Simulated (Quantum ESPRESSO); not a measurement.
# Magnetic state of MnF2 from several starts

A self-consistent run ends on one state, which hangs on the start. Several orders of MnF2 are started in Quantum ESPRESSO and their energies compared.

Main program and level: Quantum ESPRESSO 7.5; PBE with U = 4 eV on Mn d (ortho-atomic projectors); plane waves with GBRV 1.5 PBE potentials, no spin-orbit coupling.

## Step 1: Set-up

Symmetry: P4_2/mnm, No. 136, tetragonal system. The conventional cell has a = 4.874 Å, b = 4.874 Å, c = 3.311 Å, α = 90.00°, β = 90.00°, γ = 90.00°. Nearest to Mn lie 6 F at 2.10 to 2.13 Å. Nearest to F lie 3 Mn at 2.10 to 2.13 Å. Farther neighbours and most contacts between anions are not listed.

Coordinates:

```cif
data_structure
_symmetry_space_group_name_H-M 'P 1'
_symmetry_Int_Tables_number 1
_cell_length_a 4.8738
_cell_length_b 4.8738
_cell_length_c 3.3107
_cell_angle_alpha 90.000
_cell_angle_beta 90.000
_cell_angle_gamma 90.000
_cell_volume 78.64
loop_
_atom_site_label
_atom_site_type_symbol
_atom_site_fract_x
_atom_site_fract_y
_atom_site_fract_z
_atom_site_occupancy
Mn1 Mn 0.00000 0.00000 0.00000 1
Mn2 Mn 0.50000 0.50000 0.50000 1
F3 F 0.30530 0.30530 0.00000 1
F4 F 0.19470 0.80530 0.50000 1
F5 F 0.69470 0.69470 0.00000 1
F6 F 0.80530 0.19470 0.50000 1
```

The cell comes from the Crystallography Open Database.

## Step 2: Run 1 (ferro ++)

The signs are those of the starting moments on the seeded atoms, the atoms that are given a moment.

pw.in

```
&CONTROL
  calculation = 'scf'
  prefix = 'pwscf'
  outdir = './tmp'
  pseudo_dir = './pseudo'
  disk_io = 'nowf'
/
&SYSTEM
  ibrav = 0
  celldm(1) = 8
  nat = 6
  ntyp = 2
  ecutwfc = 40
  ecutrho = 280
  nbnd = 44
  occupations = 'smearing'
  smearing = 'fd'
  degauss = 0.00146997
  nspin = 2
  starting_magnetization(1) = 0.3
  starting_magnetization(2) = 0
/
&ELECTRONS
  conv_thr = 1.2d-08
  electron_maxstep = 150
  mixing_beta = 0.3
/
ATOMIC_SPECIES
Mn     54.9380 mn_pbe_v1.5.uspp.F.UPF
F      18.9984 f_pbe_v1.4.uspp.F.UPF
CELL_PARAMETERS alat
   1.1512683982751    0.0000000000000    0.0000000000000
   0.0000000000000    1.1512683982751    0.0000000000000
   0.0000000000000    0.0000000000000    0.7820395350998
ATOMIC_POSITIONS crystal
Mn      0.0000000000    0.0000000000    0.0000000000
Mn      0.5000000000    0.5000000000    0.5000000000
F       0.3053000000    0.3053000000    0.0000000000
F       0.1947000000    0.8053000000    0.5000000000
F       0.6947000000    0.6947000000    0.0000000000
F       0.8053000000    0.1947000000    0.5000000000
K_POINTS automatic
6 6 10 0 0 0
HUBBARD {ortho-atomic}
U Mn-3d 4.0000
```

Run with:

```sh
OMP_NUM_THREADS=1 mpirun -n 8 pw.x -nk 8 -in pw.in > pw.out
```

The log of the run:

```text
Program PWSCF v.7.5 starts

     Message from routine setup:
     using ibrav=0 with symmetry is DISCOURAGED, use correct ibrav instead

     K-points division:     npool     =       8
     Subspace diagonalization in iterative solution of the eigenvalue problem:

     G-vector sticks info
     --------------------
     sticks:   dense  smooth     PW     G-vecs:    dense   smooth      PW
     Sum        1893    1085    333                42069    18157    3081

     Using Slab Decomposition

     bravais-lattice index     =            0
     lattice parameter (alat)  =       8.0000  a.u.
     unit-cell volume          =     530.7034 (a.u.)^3
     number of atoms/cell      =            6
     number of atomic types    =            2
     number of electrons       =        58.00
     number of Kohn-Sham states=           44
     kinetic-energy cutoff     =      40.0000  Ry
     charge density cutoff     =     280.0000  Ry
     scf convergence threshold =      1.2E-08
     mixing beta               =       0.3000
     number of iterations used =            8  plain     mixing
     Exchange-correlation=  SLA  PW   PBX  PBC
                           (   1   4   3   4   0   0   0)
     Hubbard projectors: ortho-atomic
     Hubbard parameters of DFT+U (Dudarev formulation) in eV:
     U(Mn-3d) =  4.0000

     Internal variables: lda_plus_u =T, lda_plus_u_kind = 0

     Internal variables: orbital_resolved =F, hub_pot_fix =F, apply_U = F

     celldm(1)=   8.000000  celldm(2)=   0.000000  celldm(3)=   0.000000
     celldm(4)=   0.000000  celldm(5)=   0.000000  celldm(6)=   0.000000

     crystal axes: (cart. coord. in units of alat)
               a(1) = (   1.151268   0.000000   0.000000 )
               a(2) = (   0.000000   1.151268   0.000000 )
               a(3) = (   0.000000   0.000000   0.782040 )

     reciprocal axes: (cart. coord. in units 2 pi/alat)
               b(1) = (  0.868607  0.000000  0.000000 )
               b(2) = (  0.000000  0.868607  0.000000 )
               b(3) = (  0.000000  0.000000  1.278708 )

     PseudoPot. # 1 for Mn read from file:
     mn_pbe_v1.5.uspp.F.UPF
     Pseudo is Ultrasoft + core correction, Zval = 15.0
     Generated by new atomic code, or converted to UPF format
     Using radial grid of  859 points,  6 beta functions with:
                l(1) =   0
                l(2) =   0
                l(3) =   1
                l(4) =   1
                l(5) =   2
                l(6) =   2
     Q(r) pseudized with  8 coefficients,  rinner =    0.950   0.950   0.950
                                                       0.950   0.950

     PseudoPot. # 2 for F  read from file:
     f_pbe_v1.4.uspp.F.UPF
     Pseudo is Ultrasoft, Zval =  7.0
     Generated by new atomic code, or converted to UPF format
     Using radial grid of  799 points,  4 beta functions with:
                l(1) =   0
                l(2) =   0
                l(3) =   1
                l(4) =   1
     Q(r) pseudized with  8 coefficients,  rinner =    0.950   0.950   0.950

     atomic species   valence    mass     pseudopotential
     Mn               15.00    54.93800     Mn( 1.00)
     F                 7.00    18.99840     F ( 1.00)

     Starting magnetic structure
     atomic species   magnetization
     Mn              0.300
     F               0.000

     16 Sym. Ops., with inversion, found ( 8 have fractional translation)

   Cartesian axes

     site n.     atom                  positions (alat units)
         1        Mn     tau(   1) = (   0.0000000   0.0000000   0.0000000  )
         2        Mn     tau(   2) = (   0.5756342   0.5756342   0.3910198  )
         3        F      tau(   3) = (   0.3514822   0.3514822   0.0000000  )
         4        F      tau(   4) = (   0.2241520   0.9271164   0.3910198  )
         5        F      tau(   5) = (   0.7997862   0.7997862   0.0000000  )
         6        F      tau(   6) = (   0.9271164   0.2241520   0.3910198  )

     number of k points=    60  Fermi-Dirac smearing, width (Ry)=  0.0015
                       cart. coord. in units 2pi/alat
        k(    1) = (   0.0000000   0.0000000   0.0000000), wk =   0.0027778
        k(    2) = (   0.0000000   0.0000000   0.1278708), wk =   0.0055556
        k(    3) = (   0.0000000   0.0000000   0.2557415), wk =   0.0055556
        k(    4) = (   0.0000000   0.0000000   0.3836123), wk =   0.0055556
        k(    5) = (   0.0000000   0.0000000   0.5114831), wk =   0.0055556
        [... 55 further k-points ...]

     Dense  grid:    42069 G-vectors     FFT dimensions: (  50,  50,  36)

     Smooth grid:    18157 G-vectors     FFT dimensions: (  40,  40,  30)

     Check: negative core charge=   -0.000038
     Generating pointlists ...
     new r_m :   0.2050 (alat units)  1.6403 (a.u.) for type    1
     new r_m :   0.2050 (alat units)  1.6403 (a.u.) for type    2

     Initial potential from superposition of free atoms

     starting charge      56.9998, renormalised to      58.0000

     STARTING HUBBARD OCCUPATIONS:

     =================== HUBBARD OCCUPATIONS ===================
     ------------------------ ATOM    1 ------------------------
     Tr[ns(  1)] (up, down, total) =   5.00000  0.00000  5.00000
     Atomic magnetic moment for atom   1 =   5.00000
     [... lines left out ...]
     ------------------------ ATOM    2 ------------------------
     Tr[ns(  2)] (up, down, total) =   5.00000  0.00000  5.00000
     Atomic magnetic moment for atom   2 =   5.00000
     [... lines left out ...]
     Number of occupied Hubbard levels =   10.0000

     Atomic wfc used for Hubbard projectors are orthogonalized

     Starting wfcs are   42 randomized atomic wfcs +    2 random wfcs

     Self-consistent Calculation

     iteration #  1     ecut=    40.00 Ry     beta= 0.30
     Davidson diagonalization with overlap
     ethr =  1.00E-02,  avg # of iterations =  5.4

     =================== HUBBARD OCCUPATIONS ===================
     ------------------------ ATOM    1 ------------------------
     Tr[ns(  1)] (up, down, total) =   4.97500  0.12946  5.10446
     Atomic magnetic moment for atom   1 =   4.84554
     [... lines left out ...]
     ------------------------ ATOM    2 ------------------------
     Tr[ns(  2)] (up, down, total) =   4.97500  0.12946  5.10446
     Atomic magnetic moment for atom   2 =   4.84554
     [... lines left out ...]
     Number of occupied Hubbard levels =   10.2089

     Threshold (ethr) on eigenvalues was too large:
     Diagonalizing with lowered threshold

     Davidson diagonalization with overlap
     ethr =  8.12E-04,  avg # of iterations =  1.1

     total energy              =    -617.13287089 Ry
     estimated scf accuracy    <       0.47811599 Ry

     total magnetization       =    10.00 Bohr mag/cell
     absolute magnetization    =    10.00 Bohr mag/cell

     iteration #  2     ecut=    40.00 Ry     beta= 0.30
     Davidson diagonalization with overlap
     ethr =  8.24E-04,  avg # of iterations =  1.6

     total energy              =    -617.20697887 Ry
     estimated scf accuracy    <       0.05557999 Ry

     total magnetization       =    10.00 Bohr mag/cell
     absolute magnetization    =    10.00 Bohr mag/cell

     iteration #  3     ecut=    40.00 Ry     beta= 0.30
     Davidson diagonalization with overlap
     ethr =  9.58E-05,  avg # of iterations =  2.3

     negative rho (up, down):  0.000E+00 1.200E-03

     total energy              =    -617.22078262 Ry
     estimated scf accuracy    <       0.02152558 Ry

     total magnetization       =    10.00 Bohr mag/cell
     absolute magnetization    =    10.00 Bohr mag/cell

     [... further iterations left out ...]

     iteration #  7     ecut=    40.00 Ry     beta= 0.30
     Davidson diagonalization with overlap
     ethr =  6.43E-08,  avg # of iterations =  2.0

     negative rho (up, down):  0.000E+00 1.644E-03

     total energy              =    -617.22279976 Ry
     estimated scf accuracy    <       0.00000068 Ry

     total magnetization       =    10.00 Bohr mag/cell
     absolute magnetization    =    10.00 Bohr mag/cell

     iteration #  8     ecut=    40.00 Ry     beta= 0.30
     Davidson diagonalization with overlap
     ethr =  1.17E-09,  avg # of iterations =  2.6

     negative rho (up, down):  0.000E+00 1.642E-03

     total energy              =    -617.22279864 Ry
     estimated scf accuracy    <       0.00000403 Ry

     total magnetization       =    10.00 Bohr mag/cell
     absolute magnetization    =    10.00 Bohr mag/cell

     iteration #  9     ecut=    40.00 Ry     beta= 0.30
     Davidson diagonalization with overlap
     ethr =  1.17E-09,  avg # of iterations =  2.5

     negative rho (up, down):  0.000E+00 1.641E-03

     total energy              =    -617.22279977 Ry
     estimated scf accuracy    <       0.00000009 Ry

     total magnetization       =    10.00 Bohr mag/cell
     absolute magnetization    =    10.00 Bohr mag/cell

     iteration # 10     ecut=    40.00 Ry     beta= 0.30
     Davidson diagonalization with overlap
     ethr =  1.51E-10,  avg # of iterations =  2.0

     negative rho (up, down):  0.000E+00 1.641E-03

     Magnetic moment per site  (integrated on atomic sphere of radius R)
     atom   1 (R=0.205)  charge= 12.3336  magn=  4.2474
     atom   2 (R=0.205)  charge= 12.3336  magn=  4.2474
     atom   3 (R=0.205)  charge=  6.7234  magn=  0.0716
     atom   4 (R=0.205)  charge=  6.7234  magn=  0.0716
     atom   5 (R=0.205)  charge=  6.7234  magn=  0.0716
     atom   6 (R=0.205)  charge=  6.7234  magn=  0.0716

     End of self-consistent calculation

     =================== HUBBARD OCCUPATIONS ===================
     ------------------------ ATOM    1 ------------------------
     Tr[ns(  1)] (up, down, total) =   4.98841  0.19018  5.17859
     Atomic magnetic moment for atom   1 =   4.79823
     [... lines left out ...]
     ------------------------ ATOM    2 ------------------------
     Tr[ns(  2)] (up, down, total) =   4.98841  0.19018  5.17859
     Atomic magnetic moment for atom   2 =   4.79823
     [... lines left out ...]
     Number of occupied Hubbard levels =   10.3572

     Number of k-points >= 100: set verbosity='high' to print the bands.

     the Fermi energy is     8.0566 ev

!    total energy              =    -617.22279987 Ry
     estimated scf accuracy    <          9.7E-09 Ry
     smearing contrib. (-TS)   =      -0.00000000 Ry
     internal energy E=F+TS    =    -617.22279987 Ry

     The total energy is F=E-TS. E is the sum of the following terms:
     one-electron contribution =    -374.66937025 Ry
     hartree contribution      =     212.85120203 Ry
     xc contribution           =     -91.27464254 Ry
     ewald contribution        =    -364.18633894 Ry
     Hubbard energy            =       0.05634983 Ry

     total magnetization       =    10.00 Bohr mag/cell
     absolute magnetization    =    10.00 Bohr mag/cell

     convergence has been achieved in  10 iterations

=------------------------------------------------------------------------------=
   JOB DONE.
=------------------------------------------------------------------------------=
```

Wall time 43 s (8 MPI ranks of Intel Xeon at 2.70GHz, shared host); peak memory 0.99 GiB.

Spin moment in the atom's sphere by atom:

```csv
atom,spin moment in the atom's sphere (μB)
Mn1,4.25
Mn2,4.25
F3,0.07
F4,0.07
F5,0.07
F6,0.07
```

Read from the output:

```
smearing term TS       : 2.02e-11 eV
magnetization          : 10 μB
absolute magnetization : 10.00 μB
final state            : ferromagnetic
```

Spin density in the ab plane at fractional z = 0.000, with atoms of Mn and F within 0.2 Å of it.

Ten even steps from '_' (0.0 e/Å³) to '@' (6.9 e/Å³), each cell a mean:
```
##--____________________..++
..________________________..
____________________________
____________________________
____________________________
____________________________
____________________________
____________________________
____________________________
____________________________
____________________________
--..______________________::
@@==____________________..##
```
Columns run along a (4.9 Å), rows up along b (4.9 Å). Atoms in or near the plane, at fractional coordinates: Mn at (0.00, 0.00), F at (0.31, 0.31), F at (0.69, 0.69).

Valence density in the ab plane at fractional z = 0.000, with atoms of Mn and F within 0.2 Å of it. It is the smooth field of the valence electrons, not physical close to the nuclei.

Ten steps, logarithmic in the rise over the least value, from '_' (0 e/Å³) to '@' (16 e/Å³), each cell a mean:
```
@@%%==..____________..::**@@
**==::__________::----::--++
::..__________::==####++::::
______________--**@@@@**--..
______________::++%%%%++::__
______________..--++==--..__
____..::--::............____
__..--++##**--..____________
__..==##@@%%++..____________
....==##%%##==..____________
==----==++==::__________::--
%%**--::::..__________..==##
@@@@++..______________::##@@
```
Columns run along a (4.9 Å), rows up along b (4.9 Å). Atoms in or near the plane, at fractional coordinates: Mn at (0.00, 0.00), F at (0.31, 0.31), F at (0.69, 0.69).

[end of part 1 of 3]

[Logs and program files are shortened in this print: banners, set-up blocks, solver, clock and traceback lines can be left out without a mark of their own.]

[Logs are printed without paths, hosts, clocks, repeated set-up lines and the standing remarks that a program may print on its own settings, such as how far it seeks lower states.]

[Hosts, paths, dates, database ids (printed as entryN), source tags and the programs' standing remarks are cut or masked in the printed files.]

[Where a cell is said to come from a database of computed structures, the database is the Materials Project.]
